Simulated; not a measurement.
**Simulated STM of 2H-MoSSe on Au(111)**

Aim: Tersoff-Hamann images and vacuum spectra of 2H-MoSSe on Au(111).

Program: an electronic-structure code. Level of theory: plane-wave DFT, PBE-D3(BJ), built-in PAW, in the first sound run; inputs show where later runs differ. Results are calculated unless marked as measured.

**1. The structure**

The cell holds 25 atoms: 16 Au, 3 Se, 3 Mo and 3 S. Cell: a = 5.629 Å, b = 5.629 Å, c = 30.460 Å, α = 90.0°, β = 90.0°, γ = 120.0°. Vacuum lies along c.

**2. Relaxing the slab**

The structure is relaxed first, because levels and dipoles at a surface follow the positions of the outer atoms.

The input, input.yaml:

```yaml
crystal:
  lattice:
    - [5.6291651246, 0.0, 0.0]
    - [-2.8145825623, 4.875, 0.0]
    - [0.0, 0.0, 30.4598386731]
  atoms:
    - { symbol: Au, position: [0.0, 0.0, 0.2790559757] }
    - { symbol: Au, position: [0.0, 0.5, 0.2790559757] }
    - { symbol: Au, position: [0.5, 0.0, 0.2790559757] }
    - { symbol: Au, position: [0.5, 0.5, 0.2790559757] }
    - { symbol: Au, position: [0.33333333, 0.16666667, 0.3563902362] }
    - { symbol: Au, position: [0.33333333, 0.66666667, 0.3563902362] }
    - { symbol: Au, position: [0.83333333, 0.16666667, 0.3563902362] }
    - { symbol: Au, position: [0.83333333, 0.66666667, 0.3563902362] }
    - { symbol: Au, position: [0.16666667, 0.33333333, 0.4337244967] }
    - { symbol: Au, position: [0.16666667, 0.83333333, 0.4337244967] }
    - { symbol: Au, position: [0.66666667, 0.33333333, 0.4337244967] }
    - { symbol: Au, position: [0.66666667, 0.83333333, 0.4337244967] }
    - { symbol: Au, position: [0.0, 0.0, 0.5110587571] }
    - { symbol: Au, position: [0.0, 0.5, 0.5110587571] }
    - { symbol: Au, position: [0.5, 0.0, 0.5110587571] }
    - { symbol: Au, position: [0.5, 0.5, 0.5110587571] }
    - { symbol: Se, position: [0.5, 0.5, 0.6095491015] }
    - { symbol: Se, position: [0.83333333, 0.16666666, 0.6095491015] }
    - { symbol: Se, position: [0.16666667, 0.83333333, 0.6095491015] }
    - { symbol: Mo, position: [0.5, 0.83333333, 0.6689199171] }
    - { symbol: Mo, position: [0.83333333, 0.5, 0.6689199171] }
    - { symbol: Mo, position: [0.16666667, 0.16666666, 0.6689199171] }
    - { symbol: S, position: [0.5, 0.5, 0.7209440243] }
    - { symbol: S, position: [0.83333333, 0.16666666, 0.7209440243] }
    - { symbol: S, position: [0.16666667, 0.83333333, 0.7209440243] }
kpoints:
  mp_grid: { grid: [6, 6, 1] }
hamiltonian:
  xc: pbe
  dispersion: d3bj
scf:
  occupations: { method: fermi_dirac, width: 0.1 }
  convergence: { dr2_threshold: 1.0e-08 }
efield:
  axis: 3
  dipole_correction: true
  ramp_position: 0.97
  ramp_width: 0.06
relax:
  f_tol: 0.015
  max_steps: 90
  constraints: [{ sites: [0, 1, 2, 3, 4, 5, 6, 7] }]
output:
  write_potential: true
  write_density: true
  volumetric_format: npy
```

Launch:

```console
> dft run input.yaml --threads 4 --pin off --max-ram 12288MiB --backend cpu --events-out ev --progress --plain --runs-dir out
```

Numbers of over 12 decimals in the logs are rounded to 6 here.

What it wrote:

```text
Engine: dft, aarch64-unknown-linux-gnu
Pseudopotentials: kind: paw
Pseudopotential: Au, paw, valence charge 19, recommended cutoff 420 eV (normal), Au.paw
Pseudopotential: Se, paw, valence charge 16, recommended cutoff 420 eV (normal), Se.paw
Pseudopotential: Mo, paw, valence charge 14, recommended cutoff 420 eV (normal), Mo.paw
Pseudopotential: S, paw, valence charge 6, recommended cutoff 420 eV (normal), S.paw
Functional definition: PBE
  parameter kappa = 0.804
  parameter beta = 0.066725
  exchange = pbe_x(kappa = kappa, mu = beta*pi^2/3)
  correlation = pbe_c(beta = beta)
Crystal: 25 atoms, lattice volume = 835.884 Å³
Basis set: ecut = 420 eV, 16409 PW (Γ), exchange–correlation on 80×80×432 points (8 copies of the dense FFT grid, shifted against one another)
Bands: 248, of which v1, the nominal top of the filled ones, is band 206 counted from 1 (205 counted from 0)
Symmetry: 3 space group operations
Space group: P3 (ITA 143), of the structure as read, at distance tolerance 9.4e-5 Å
k-points: 8 of 36 (time reversal used)
Non-local potential: Au, projectors of the file, l = 0: 3, l = 1: 2, l = 2: 2, l = 3: 1
Non-local potential: Se, projectors of the file, l = 0: 2, l = 1: 2, l = 2: 3, l = 3: 1
Non-local potential: Mo, projectors of the file, l = 0: 3, l = 1: 2, l = 2: 2, l = 3: 1
Non-local potential: S, projectors of the file, l = 0: 2, l = 1: 2, l = 2: 2
PAW form: soft (Blöchl's): semilocal exchange-correlation on the pseudo side does not see the compensation charge
PAW one-centre angular grid: Au, 590 points (default); XC on 64 Gauss nodes
PAW one-centre angular grid: Se, 590 points (default); XC on 64 Gauss nodes
PAW one-centre angular grid: Mo, 590 points (default); XC on 64 Gauss nodes
PAW one-centre angular grid: S, 110 points (default); XC on 64 Gauss nodes
Initial density: superposition of atomic densities (neutral atoms: chi_scale 0, normalization atom), corrected by the library's trained network
Initial wavefunctions: pseudopotential atomic-orbital guess
Functional: x = pbe(κ = 0.804, μ = 0.219515), c = pbe(β = 0.066725)
SCF iter   1: F=—  HF=-244387.058416 eV  |F-HF|=—  |Δ(HF+E_count)|=         —  Δρ=3.75e-3  dr2=1.77e0  ethr=1.77e-3  p=-0.095 e·Å  D=-2.05e-2 V/Å  ΔV_dip=0.63 eV  dr2_dipole=1.65e-1  V_vac-E_F(+/−)=5.14/4.52 eV  ⟨swp⟩=7.8  Hψ=8479  notcnv=0  defer=85
efield: sawtooth ramp at fractional position 0.9700 (set: `efield.ramp_position`, or a place that a band, a saddle search or an elastic batch's reference lends), width 0.0600; the density the first Hamiltonian is built on has a dipole p = -0.095 e·Å; the dipole correction subtracts the counter field D = -2.05e-2 V/Å, which shifts the + side's vacuum level by +0.63 eV against the − side's; the planar-averaged density in the ramp window peaks in size at 2.4e-5 e/Å³
preconditioner: auto → LDOS  [metal: Δε(μ)=0.018 eV  Ē_g=8.576 eV  σ=0.100 eV  W_gap=0.05  n_scr=190 (ndim 8)  ℏωp=19.5 eV  f_vac=0.458  D(μ)=9.08/eV (n_scr^D=42)  β→1.0]
SCF iter   2: F=—  HF=-244387.030922 eV  |F-HF|=—  |Δ(HF+E_count)|=   2.75e-2  Δρ=2.66e-3  dr2=2.30e-1  ethr=4.31e-4  p=-0.062 e·Å  D=-1.34e-2 V/Å  ΔV_dip=0.41 eV  dr2_dipole=5.64e-2  V_vac-E_F(+/−)=5.49/5.08 eV  ⟨swp⟩=1.9  Hψ=2467  notcnv=0  defer=146
SCF iter   3: F=—  HF=-244387.061608 eV  |F-HF|=—  |Δ(HF+E_count)|=   3.07e-2  Δρ=3.28e-3  dr2=5.29e-1  ethr=5.59e-5  p=0.015 e·Å  D=3.31e-3 V/Å  ΔV_dip=-0.10 eV  dr2_dipole=6.64e-3  V_vac-E_F(+/−)=4.98/5.08 eV  ⟨swp⟩=2.8  Hψ=2911  notcnv=0  defer=146
SCF iter   4: F=—  HF=-244387.015655 eV  |F-HF|=—  |Δ(HF+E_count)|=   4.60e-2  Δρ=1.12e-3  dr2=7.33e-2  ethr=5.59e-5  p=-0.051 e·Å  D=-1.10e-2 V/Å  ΔV_dip=0.34 eV  dr2_dipole=2.91e-2  V_vac-E_F(+/−)=5.45/5.11 eV  ⟨swp⟩=2.4  Hψ=2909  notcnv=0  defer=146
SCF iter   5: F=—  HF=-244387.008266 eV  |F-HF|=—  |Δ(HF+E_count)|=   7.39e-3  Δρ=3.98e-4  dr2=6.36e-3  ethr=1.78e-5  p=-0.030 e·Å  D=-6.49e-3 V/Å  ΔV_dip=0.20 eV  dr2_dipole=1.93e-3  V_vac-E_F(+/−)=5.34/5.15 eV  ⟨swp⟩=1.9  Hψ=2280  notcnv=0  defer=145
SCF iter   6: F=—  HF=-244387.007733 eV  |F-HF|=—  |Δ(HF+E_count)|=   5.34e-4  Δρ=1.45e-4  dr2=6.75e-4  ethr=1.54e-6  p=-0.025 e·Å  D=-5.48e-3 V/Å  ΔV_dip=0.17 eV  dr2_dipole=4.84e-4  V_vac-E_F(+/−)=5.33/5.16 eV  ⟨swp⟩=2.0  Hψ=2653  notcnv=0  defer=145
SCF iter   7: F=—  HF=-244387.007805 eV  |F-HF|=—  |Δ(HF+E_count)|=   7.24e-5  Δρ=4.61e-5  dr2=1.32e-4  ethr=1.64e-7  p=-0.025 e·Å  D=-5.36e-3 V/Å  ΔV_dip=0.16 eV  dr2_dipole=7.65e-5  V_vac-E_F(+/−)=5.32/5.16 eV  ⟨swp⟩=1.9  Hψ=2414  notcnv=0  defer=145
SCF iter   8: F=—  HF=-244387.007796 eV  |F-HF|=—  |Δ(HF+E_count)|=   8.91e-6  Δρ=1.52e-5  dr2=1.53e-5  ethr=3.21e-8  p=-0.024 e·Å  D=-5.29e-3 V/Å  ΔV_dip=0.16 eV  dr2_dipole=8.09e-6  V_vac-E_F(+/−)=5.32/5.16 eV  ⟨swp⟩=1.9  Hψ=2086  notcnv=0  defer=145
SCF iter   9: F=—  HF=-244387.008816 eV  |F-HF|=—  |Δ(HF+E_count)|=   1.02e-3  Δρ=7.12e-6  dr2=8.79e-7  ethr=3.72e-9  p=-0.024 e·Å  D=-5.25e-3 V/Å  ΔV_dip=0.16 eV  dr2_dipole=4.29e-7  V_vac-E_F(+/−)=5.32/5.16 eV  ⟨swp⟩=2.0  Hψ=2676  notcnv=0  defer=145
SCF iter  10: F=—  HF=-244387.008817 eV  |F-HF|=—  |Δ(HF+E_count)|=   1.02e-6  Δρ=2.22e-6  dr2=1.10e-7  ethr=2.13e-10  p=-0.024 e·Å  D=-5.24e-3 V/Å  ΔV_dip=0.16 eV  dr2_dipole=3.20e-9  V_vac-E_F(+/−)=5.32/5.16 eV  ⟨swp⟩=2.4  Hψ=2750  notcnv=0  defer=145
SCF iter  11: F=—  HF=-244387.008817 eV  |F-HF|=—  |Δ(HF+E_count)|=   5.40e-8  Δρ=9.53e-7  dr2=1.42e-8  ethr=2.67e-11  p=-0.024 e·Å  D=-5.24e-3 V/Å  ΔV_dip=0.16 eV  dr2_dipole=8.20e-10  V_vac-E_F(+/−)=5.32/5.16 eV  ⟨swp⟩=2.4  Hψ=3034  notcnv=0  defer=145
SCF iter  12: F=-244387.008817 eV  HF=-244387.008817 eV  |F-HF|=5.15e-9  |Δ(HF+E_count)|=   1.83e-8  Δρ=4.30e-7  dr2=2.08e-9  ethr=2.43e-12  p=-0.024 e·Å  D=-5.24e-3 V/Å  ΔV_dip=0.16 eV  dr2_dipole=6.56e-10  V_vac-E_F(+/−)=5.32/5.16 eV  ⟨swp⟩=9.9  Hψ=12788  notcnv=0
SCF 1 converged in 12 iterations: F = -244387.008817 eV  dr2 = 2.08e-9
  greatest PAW one-centre occupation: 1.000 electrons in one spin orbital (limit 2), on the Au atom at site 15 (counted from 0), in its partial waves of l = 0
relax step   1: F+E_penalty+E_count = -244387.00881747 eV  Δ(F+E_penalty+E_count) = +0.000e0 eV  max|allowed force component| = 1.374e0 eV/Å  Δτ_max = 0.0000 Å  (12 SCF iters, accepted)
Initial density: handed on by an earlier stage of this run
Initial wavefunctions: those handed on with the density
iter 1 solved again at ethr=1.24e-4 eV; its pass at ethr=3.10e-3 eV (dr2=5.10e-1 eV) is discarded
[...]
preconditioner: auto → LDOS  [metal: Δε(μ)=0.017 eV  Ē_g=8.669 eV  σ=0.100 eV  W_gap=0.04  n_scr=190 (ndim 8)  ℏωp=19.5 eV  f_vac=0.460  D(μ)=9.93/eV (n_scr^D=56)  β→1.0]
SCF iter   2: F=—  HF=-244387.657465 eV  |F-HF|=—  |Δ(HF+E_count)|=   4.58e-7  Δρ=1.47e-4  dr2=6.94e-4  ethr=9.70e-8  p=-0.009 e·Å  D=-2.02e-3 V/Å  ΔV_dip=0.06 eV  dr2_dipole=2.36e-5  V_vac-E_F(+/−)=5.27/5.20 eV  ⟨swp⟩=2.5  Hψ=3845  notcnv=0  defer=149
SCF iter   3: F=—  HF=-244387.657427 eV  |F-HF|=—  |Δ(HF+E_count)|=   3.74e-5  Δρ=1.17e-4  dr2=5.69e-4  ethr=9.70e-8  p=-0.005 e·Å  D=-1.16e-3 V/Å  ΔV_dip=0.04 eV  dr2_dipole=7.58e-5  V_vac-E_F(+/−)=5.24/5.20 eV  ⟨swp⟩=2.1  Hψ=2876  notcnv=0  defer=149
SCF iter   4: F=—  HF=-244387.657379 eV  |F-HF|=—  |Δ(HF+E_count)|=   4.85e-5  Δρ=3.80e-5  dr2=5.25e-5  ethr=9.70e-8  p=-0.007 e·Å  D=-1.43e-3 V/Å  ΔV_dip=0.04 eV  dr2_dipole=9.87e-6  V_vac-E_F(+/−)=5.25/5.20 eV  ⟨swp⟩=2.0  Hψ=2338  notcnv=0  defer=149
SCF iter   5: F=—  HF=-244387.657279 eV  |F-HF|=—  |Δ(HF+E_count)|=   9.97e-5  Δρ=1.12e-5  dr2=5.16e-6  ethr=1.27e-8  p=-0.007 e·Å  D=-1.54e-3 V/Å  ΔV_dip=0.05 eV  dr2_dipole=1.93e-6  V_vac-E_F(+/−)=5.25/5.20 eV  ⟨swp⟩=2.0  Hψ=2570  notcnv=0  defer=149
SCF iter   6: F=—  HF=-244387.658299 eV  |F-HF|=—  |Δ(HF+E_count)|=   1.02e-3  Δρ=2.93e-6  dr2=5.89e-7  ethr=1.25e-9  p=-0.007 e·Å  D=-1.56e-3 V/Å  ΔV_dip=0.05 eV  dr2_dipole=2.88e-7  V_vac-E_F(+/−)=5.25/5.20 eV  ⟨swp⟩=2.0  Hψ=2769  notcnv=0  defer=149
SCF iter   7: F=—  HF=-244387.658299 eV  |F-HF|=—  |Δ(HF+E_count)|=   1.31e-8  Δρ=1.03e-6  dr2=6.91e-8  ethr=1.43e-10  p=-0.007 e·Å  D=-1.58e-3 V/Å  ΔV_dip=0.05 eV  dr2_dipole=3.07e-8  V_vac-E_F(+/−)=5.25/5.20 eV  ⟨swp⟩=2.0  Hψ=2559  notcnv=0  defer=149
SCF iter   8: F=-244387.658299 eV  HF=-244387.658299 eV  |F-HF|=5.59e-9  |Δ(HF+E_count)|=   5.88e-9  Δρ=5.30e-7  dr2=7.37e-9  ethr=2.43e-12  p=-0.007 e·Å  D=-1.58e-3 V/Å  ΔV_dip=0.05 eV  dr2_dipole=2.44e-9  V_vac-E_F(+/−)=5.25/5.20 eV  ⟨swp⟩=9.0  Hψ=13339  notcnv=0
SCF 7 converged in 8 iterations: F = -244387.658299 eV  dr2 = 7.37e-9
relax step   7: F+E_penalty+E_count = -244387.65829895 eV  Δ(F+E_penalty+E_count) = -8.565e-5 eV  max|allowed force component| = 1.960e-3 eV/Å  Δτ_max = 0.0055 Å  (8 SCF iters, accepted)
NSCF: frozen V_eff on 8 k-points
the band table was solved once a step of the walk had ended and its energy, with any forces and stress, was formed, with the checks that follow a solve (8500 applications of the Hamiltonian). They found nothing against the state; the energy, forces and stress were not computed again (output.eigenvalues in the input reference)
SCF converged after 8 iterations
Free energy (F): -244387.658299 eV
Harris-Foulkes:  -244387.658299 eV  (|F-HF|=5.59e-9)
Internal energy: -244387.361136 eV  (E = F + TS)
E sigma→0 (E₀):  -244387.509718 eV
Entropy (-TS):   -0.297162 eV (-11.886 meV/atom)
Fermi energy:    6.761668 eV
Dipole field:    D = -0.001609 V/Å  (p = -0.007431 e·Å, saw-weighted, corrected)
Work function:   Φ+ = 5.2532 eV   Φ− = 5.2042 eV
Levels:          The Fermi level and band energies are counted from a zero that moves with the ramp; work functions are not
--- Per-component energies (eV) ---
  E_band       = -9577.948204
  E_kinetic    = 11687.326218
  E_local      = -821030.825684  (includes V_loc(G=0)·N_el)
  E_nonlocal   = -85.818354
  E_hartree    = 405540.784650
  E_xc         = -4806.642663
  E_vxc        = -5653.103272  (∫ρ·V_xc dr)
  E_paw        = -172446.805042  (= ΣΔE_a)
  E_vpaw       = -5576.400443  (= ΣTr[D̂ρ^β])
  E_aug_tail   = 0.021434  (compensation charges beyond the density's cutoff)
  E_efield     = 0.000006  (sawtooth field / dipole correction)
  E_vefield    = -0.711479  (∫n·V_field dr)
  E_ewald      = 336767.430229
  E_disp       = -12.831929  (pairwise vdW)
  E_smearing   = -0.297162  (= −TS)
  E_closure    = -0.000000  (closes the sum)
  Σ components = -244387.658299   (vs F -244387.658299, Δ=0.00e0)
--- Forces (eV/Å), atoms counted from 1 ---
  atom   1  Au     0.00433952    -0.00301113    -0.68227444
  atom   2  Au     0.00043796     0.00526370    -0.68227444
  atom   3  Au    -0.00477748    -0.00225257    -0.68227444
  atom   4  Au     0.00000000     0.00000000    -0.67623047
  atom   5  Au     0.00057628     0.02177143     0.66608411
  atom   6  Au     0.01856647    -0.01138479     0.66608411
  atom   7  Au    -0.00000000     0.00000000     0.72016050
  atom   8  Au    -0.01914275    -0.01038664     0.66608411
  atom   9  Au    -0.00001842    -0.00002703     0.00008208
  atom  10  Au    -0.00000000    -0.00000000     0.00004970
  atom  11  Au     0.00003261    -0.00000244     0.00008208
  atom  12  Au    -0.00001420     0.00002946     0.00008208
  atom  13  Au     0.00007377     0.00019818     0.00036350
  atom  14  Au    -0.00020851    -0.00003520     0.00036350
  atom  15  Au     0.00013474    -0.00016298     0.00036350
  atom  16  Au     0.00000000    -0.00000000    -0.00056688
  atom  17  Se     0.00000000     0.00000000    -0.00027685
  atom  18  Se    -0.00000000     0.00000000     0.00056098
  atom  19  Se     0.00000000    -0.00000000     0.00033250
  atom  20  Mo     0.00010014    -0.00009028     0.00037573
  atom  21  Mo    -0.00012826    -0.00004159     0.00037573
  atom  22  Mo     0.00002811     0.00013187     0.00037573
  atom  23  S     -0.00000000     0.00000000    -0.00172693
  atom  24  S     -0.00000000     0.00000000     0.00195954
  atom  25  S     -0.00000000     0.00000000     0.00186573
  max |Σ_I F_I| component: 2.08e-5 eV/Å
--- Band table (eV; the first three rows and the last of 8) ---
  k-point 0: bands = [... 202 lower, 6.5903, 6.5903, 6.6380, 7.4841, 7.4841, 7.6585, 7.6585, 7.6931, ... 38 higher]
  k-point 1: bands = [... 202 lower, 5.8184, 6.3226, 6.7546, 6.7718, 6.9685, 7.3017, 7.3399, 7.7228, ... 38 higher]
  k-point 2: bands = [... 202 lower, 5.6623, 5.8648, 6.6634, 6.8549, 6.8644, 7.3409, 7.4133, 7.6114, ... 38 higher]
  k-point 7: bands = [... 202 lower, 5.0781, 5.0791, 5.7380, 5.7391, 5.8150, 7.4262, 7.4265, 7.4533, ... 38 higher]
--- Relaxed structure (7 steps of the walk, 7 accepted, 0 SCFs on fresh bases) ---
  F+E_penalty+E_count = -244387.65829895 eV   max|allowed force component| = 1.960e-3 eV/Å
  atoms:
    - { symbol: Au, position: [0, -8.659739584631594e-17, 0.2790559757] }
    - { symbol: Au, position: [-2.7755575615628914e-17, 0.500000, 0.2790559757] }
    - { symbol: Au, position: [0.500000, -8.659739584631594e-17, 0.2790559757] }
    - { symbol: Au, position: [0.5, 0.500000, 0.2790559757] }
    - { symbol: Au, position: [0.333333, 0.166667, 0.3563902362] }
    - { symbol: Au, position: [0.333333, 0.666667, 0.3563902362] }
    - { symbol: Au, position: [0.833333, 0.166667, 0.3563902362] }
    - { symbol: Au, position: [0.833333, 0.666667, 0.3563902362] }
    - { symbol: Au, position: [0.167296, 0.333571, 0.437109] }
    - { symbol: Au, position: [0.166667, 0.833333, 0.436411] }
    - { symbol: Au, position: [0.666429, 0.333725, 0.437109] }
    - { symbol: Au, position: [0.666275, 0.832704, 0.437109] }
    - { symbol: Au, position: [-0.00134663, -0.00143396, 0.518966] }
    - { symbol: Au, position: [0.00143396, 0.500087, 0.518966] }
    - { symbol: Au, position: [0.499913, 0.00134663, 0.518966] }
    - { symbol: Au, position: [0.5, 0.500000, 0.521068] }
    - { symbol: Se, position: [0.5, 0.500000, 0.613695] }
    - { symbol: Se, position: [0.833333, 0.166667, 0.613343] }
    - { symbol: Se, position: [0.166667, 0.833333, 0.613367] }
    - { symbol: Mo, position: [0.500059, 0.833808, 0.669175] }
    - { symbol: Mo, position: [0.833749, 0.499941, 0.669175] }
    - { symbol: Mo, position: [0.166192, 0.166251, 0.669175] }
    - { symbol: S, position: [0.5, 0.500000, 0.719091] }
    - { symbol: S, position: [0.833333, 0.166667, 0.719171] }
    - { symbol: S, position: [0.166667, 0.833333, 0.719162] }
```

Wall time 10 min (4 threads of Arm Neoverse V1, shared host); peak memory 4.4 GiB; 38 min of CPU time.

Step by step:

| step | energy less that of the first step (eV) | largest force component (eV/Å) |
| --- | --- | --- |
| 1 | 0.0000 | 1.3744 |
| 2 | -0.4496 | 1.3240 |
| 3 | -0.6064 | 0.1981 |
| 4 | -0.6467 | 0.1161 |
| 5 | -0.6490 | 0.0230 |
| 6 | -0.6494 | 0.0174 |
| 7 | -0.6495 | 0.0020 |

Forces are held to the 3 operations that the run works with; a distortion that breaks them can't arise in this run.

The atoms that moved most (Å):

| atom | dx | dy | dz | length |
| --- | --- | --- | --- | --- |
| Au16 | 0.000 | 0.000 | 0.305 | 0.305 |
| Au13 | -0.004 | -0.007 | 0.241 | 0.241 |
| Au15 | -0.004 | 0.007 | 0.241 | 0.241 |
| Au14 | 0.008 | 0.000 | 0.241 | 0.241 |
| Se17 | 0.000 | 0.000 | 0.126 | 0.126 |
| Se19 | 0.000 | 0.000 | 0.116 | 0.116 |
| Se18 | 0.000 | 0.000 | 0.116 | 0.116 |
| Au11 | -0.002 | 0.002 | 0.103 | 0.103 |

This step gave:

```yaml
energy_at_zero_smearing: -244387.5097 eV
work_function_upper_face: 5.253 eV
work_function_lower_face: 5.204 eV
dipole_along_the_normal: -0.007431 e·Å
step_between_the_vacuum_levels: 0.04900 eV
```

The relaxation took 7 steps and lowered the energy by 0.65 eV; the largest force on the free atoms ends at 0.0020 eV/Å.

The work function of the upper face is 5.25 eV.

(Continued in part 2 of 3.)

[Logs are printed without paths, hosts, clocks, repeated set-up lines and the standing remarks that a program may print on its own settings, such as how far it seeks lower states.]

[Hosts, paths, dates, database ids (printed as entryN), source tags and the programs' standing remarks are cut or masked in the printed files.]
